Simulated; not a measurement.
## GaSn (built on the sites of a database entry of AlSn): phonon inputs changed

Which inputs matter for the phonons of GaSn (built on the sites of a database entry of AlSn), and which break the run?

Method: DFT PBEsol, scalar-relativistic, plane waves, norm-conserving pseudopotentials.

Report form: the programs' logs are mostly left out.

The structure was built from a prototype and need not be the compound's stable phase.

**1. The starting structure**

It takes space group P-6m2 (No. 187, hexagonal). Conventional cell: a = 4.082 Å, b = 4.082 Å, c = 3.359 Å, α = 90.00°, β = 90.00°, γ = 120.00°. Ga has 6 Sn at 2.89 Å nearest. Sn has 6 Ga at 2.89 Å nearest. Farther neighbours are not listed.

**2. Modes at Γ**

The cell comes from relaxations at this level that are not shown. The zone centre comes first: it holds the modes that light can see, as far as symmetry allows. No field response is asked, since the mesh shows no gap.

input.yaml reads:

```yaml
crystal:
  lattice:
    - [4.082125978, -2.7996e-06, 0.0]
    - [-2.0410605645, 3.5352261981, 0.0]
    - [0.0, 0.0, 3.3593572501]
  atoms:
    - { symbol: Ga, position: [0.0, 0.0, 0.0] }
    - { symbol: Sn, position: [0.3333333333, 0.6666666667, 0.5] }
kpoints:
  mp_grid: { grid: [10, 10, 12] }
hamiltonian:
  xc: pbesol
  pseudopotentials: { kind: nc }
scf:
  occupations: { method: methfessel_paxton, width: 0.15 }
output:
  eigenvalues: true
phonons:
  method: dfpt
```

Run with:

```
$ dft run input.yaml --threads 8 --pin off --max-ram 14336MiB --backend cpu --events-out ev --progress --plain --runs-dir out
```

It took 63 s on 8 threads of Arm Neoverse V1, shared host; peak memory 3.4 GiB; 8.1 min of CPU time.

Numbers from this step:

* volume per atom: 24.24 Å³
* gap on the k-mesh: 0 eV
* sum-rule residual before enforcement: 1.94e-4 eV/Å²
* point group: -6m2
* highest optical mode at the zone centre (no LO-TO term): 143.7 cm⁻¹
* lowest optical zone-centre mode: 116.1 cm⁻¹

Patterns of degenerate modes are one choice out of their space. The modes at Γ (shares of kinetic energy by element, %):

| mode | frequency (cm⁻¹) | symmetry | Ga % | Sn % |
| --- | --- | --- | --- | --- |
| 1 | 0.0 | acoustic | 37 | 63 |
| 2 | 0.0 | acoustic | 37 | 63 |
| 3 | 0.0 | acoustic | 37 | 63 |
| 4 | 116.1 | A2'' | 63 | 37 |
| 5 | 143.7 | E' | 63 | 37 |
| 6 | 143.7 | E' | 63 | 37 |

Displacements in mode 4 (116.1 cm⁻¹), the largest set to 1:
```
Ga1  0.00  0.00  1.00
Sn2  0.00  0.00 -0.59
```

Displacements in mode 6 (143.7 cm⁻¹), the largest set to 1:
```
Ga1  1.00  0.00  0.00
Sn2 -0.59  0.00  0.00
```

Before it was imposed, the acoustic sum rule was missed by 1.9e-4 eV/Å². Small misses are needed for a sound result but don't prove that mesh and cutoff are converged. The lowest optical mode is real, 116 cm⁻¹.

**3. Response at finite wavevector**

Stability and thermal properties need the whole zone. Linear response on a 2×2×4 q mesh gives force constants as far as a supercell of that size would.

Changes to input.yaml since step 2:

```diff
@@ -19 +19,9 @@
   method: dfpt
+  qmesh: [2, 2, 4]
+  temperatures: { t_max: 1000, t_step: 50 }
+  qpath:
+    path:
+      - [[0.0, 0.0, 0.0], [0.5, 0.0, 0.0], [0.33333333, 0.33333333, 0.0], [0.0, 0.0, 0.0], [0.0, 0.0, 0.5], [0.5, 0.0, 0.5], [0.33333333, 0.33333333, 0.5], [0.0, 0.0, 0.5]]
+      - [[0.5, 0.0, 0.5], [0.5, 0.0, 0.0]]
+      - [[0.33333333, 0.33333333, 0.5], [0.33333333, 0.33333333, 0.0]]
+    npoints: 10
```

It took 5 min on 8 threads; peak memory 4 GiB.

This step gave:

* sum-rule residual before enforcement: 1.27e-4 eV/Å²
* lowest frequency on the path: 0 cm⁻¹
* highest frequency on the path or at a solved wavevector: 158.9 cm⁻¹
* mean frequency: 90.4 cm⁻¹
* Debye temperature (second moment): 188 K
* logarithmic mean frequency: 73.9 cm⁻¹
* lowest mode on the q mesh (acoustic modes at Γ apart): 16.26 cm⁻¹
* zero-point energy per atom: 16.81 meV
* heat capacity at 300 K: 24.46 J/(mol atoms K)
* vibrational entropy at 300 K: 51.06 J/(mol atoms K)

Frequencies (cm⁻¹) solved at each irreducible wavevector; negative means imaginary. Frequencies by wavevector, by row:

| q in reciprocal lattice units | star | mode 1 | mode 2 | mode 3 | mode 4 | mode 5 | mode 6 |
| --- | --- | --- | --- | --- | --- | --- | --- |
| 0 0 0 | 1 | 0 | 0 | 0 | 116.1 | 143.7 | 143.7 |
| 0 0 0.25 | 2 | 42 | 42 | 79.7 | 105.9 | 132.2 | 132.2 |
| 0 0 -0.5 | 1 | 79.8 | 79.8 | 95.8 | 100.4 | 107.3 | 107.3 |
| 0 -0.5 0 | 3 | 21.7 | 40.6 | 79.2 | 84.5 | 131.5 | 145.7 |
| 0 -0.5 0.25 | 6 | 16.3 | 53.5 | 71 | 123.9 | 139.6 | 146.8 |
| 0 -0.5 -0.5 | 3 | 25.6 | 57.5 | 89.5 | 117.1 | 147.3 | 155.7 |

Symmetry leaves 6 wavevectors to solve. The lowest mode among them, the acoustic zeros apart, lies at q = (0, -0.5, 0.25) and is real, 16.3 cm⁻¹.

**4. Test: the unrelaxed cell**

The change under test: the unrelaxed cell. Away from rest the second derivatives are not those of a minimum. Against the base run the input also has a 2×2×2 q mesh and a cap on SCF iterations.

Changes to input.yaml since step 3:

```diff
@@ -2,8 +2,8 @@
   lattice:
-    - [4.082125978, -2.7996e-06, 0.0]
-    - [-2.0410605645, 3.5352261981, 0.0]
-    - [0.0, 0.0, 3.3593572501]
+    - [4.20919, 0.0, 0.0]
+    - [-2.10459, 3.64526, 0.0]
+    - [0.0, 0.0, 3.31558]
   atoms:
     - { symbol: Ga, position: [0.0, 0.0, 0.0] }
-    - { symbol: Sn, position: [0.3333333333, 0.6666666667, 0.5] }
+    - { symbol: Sn, position: [0.33333333, 0.66666667, 0.5] }
 kpoints:
@@ -15,2 +15,3 @@
   occupations: { method: methfessel_paxton, width: 0.15 }
+  max_iter: 100
 output:
@@ -19,3 +20,3 @@
   method: dfpt
-  qmesh: [2, 2, 4]
+  qmesh: [2, 2, 2]
   temperatures: { t_max: 1000, t_step: 50 }
```

The job ended after 2.8 min (8 threads; peak memory 2.8 GiB).

The run finished. A setting was moved off its sound value on purpose, so it serves as a test and not as the result.

The fault put into the input: phonons at the unrelaxed input cell.

**5. Test: cold smearing 0.2 eV**

The change under test: cold smearing 0.2 eV. Smearing changes how the states near the Fermi level or the gap screen a displacement. Against the base run the input also has a 2×2×2 q mesh.

input.yaml, the sections that differ from step 4:

```yaml
crystal:
  lattice:
    - [4.082125978, -2.7996e-06, 0.0]
    - [-2.0410605645, 3.5352261981, 0.0]
    - [0.0, 0.0, 3.3593572501]
  atoms:
    - { symbol: Ga, position: [0.0, 0.0, 0.0] }
    - { symbol: Sn, position: [0.3333333333, 0.6666666667, 0.5] }
scf:
  occupations: { method: cold, width: 0.2 }
# kpoints, hamiltonian, output, phonons: as in step 4
```

Elapsed: 2.7 min, on 8 threads; peak memory 2.7 GiB; 21 min of CPU time.

This step gave:

| Property | Result |
| --- | --- |
| sum-rule residual before enforcement | 1.29e-4 eV/Å² |
| highest frequency on the path or at a solved wavevector | 159.6 cm⁻¹ |
| highest optical mode at the zone centre (no LO-TO term) | 149.4 cm⁻¹ |
| lowest optical zone-centre mode | 116.6 cm⁻¹ |
| lowest mode on the q mesh (acoustic modes at Γ apart) | 21.43 cm⁻¹ |

Frequencies (cm⁻¹) solved at each irreducible wavevector; negative means imaginary. Frequencies by wavevector, by row:

| q in reciprocal lattice units | star | mode 1 | mode 2 | mode 3 | mode 4 | mode 5 | mode 6 |
| --- | --- | --- | --- | --- | --- | --- | --- |
| 0 0 0 | 1 | 0 | 0 | 0 | 116.6 | 149.4 | 149.4 |
| 0 0 -0.5 | 1 | 78.7 | 78.7 | 90.7 | 95.1 | 106.2 | 106.2 |
| 0 -0.5 0 | 3 | 21.4 | 40.2 | 79 | 85.6 | 131.1 | 149.7 |
| 0 -0.5 -0.5 | 3 | 26.2 | 57.7 | 89.4 | 117.1 | 148.2 | 156 |

Patterns of degenerate modes are one choice out of their space. Modes at Γ, with each element's share of the kinetic energy:

| mode | frequency (cm⁻¹) | symmetry | Ga % | Sn % |
| --- | --- | --- | --- | --- |
| 1 | 0.0 | acoustic | 37 | 63 |
| 2 | 0.0 | acoustic | 37 | 63 |
| 3 | 0.0 | acoustic | 37 | 63 |
| 4 | 116.6 | A2'' | 63 | 37 |
| 5 | 149.4 | E' | 63 | 37 |
| 6 | 149.4 | E' | 63 | 37 |

With cold smearing 0.2 eV the modes at Γ move by up to 5.7 cm⁻¹.

**6. Results**

```
highest optical mode at the zone centre (no LO-TO term), base                 : 144 cm⁻¹
lowest optical zone-centre mode, base                                         : 116 cm⁻¹
highest optical mode at the zone centre (no LO-TO term), cold smearing 0.2 eV : 149 cm⁻¹
lowest optical zone-centre mode, cold smearing 0.2 eV                         : 117 cm⁻¹
```

In words: Of the tests that ran, the largest move (19.5 cm⁻¹) comes with the unrelaxed cell. With the unrelaxed cell the modes at Γ move by up to 19.5 cm⁻¹, and the result is not to be trusted. With cold smearing 0.2 eV the modes at Γ move by up to 5.7 cm⁻¹. The q mesh stands for a supercell only 8.2 Å across, so branches between the solved wavevectors are rough. With no gap, or one that is small against the smearing, the frequencies hang on the k mesh and the smearing, most of all near Kohn anomalies. The phonon runs are without spin polarisation, although the cell has an odd electron count. Spin-orbit coupling is left out, which can matter for the heavy elements here. The starting cell was built on a prototype and not taken from a measurement, so the phase need not exist. These are harmonic frequencies at zero temperature: anharmonic shifts, linewidths and thermal expansion are left out.

[Logs are printed without paths, hosts, clocks, repeated set-up lines and the standing remarks that a program may print on its own settings, such as how far it seeks lower states.]

[Hosts, paths, dates, database ids (printed as entryN), source tags and the programs' standing remarks are cut or masked in the printed files.]
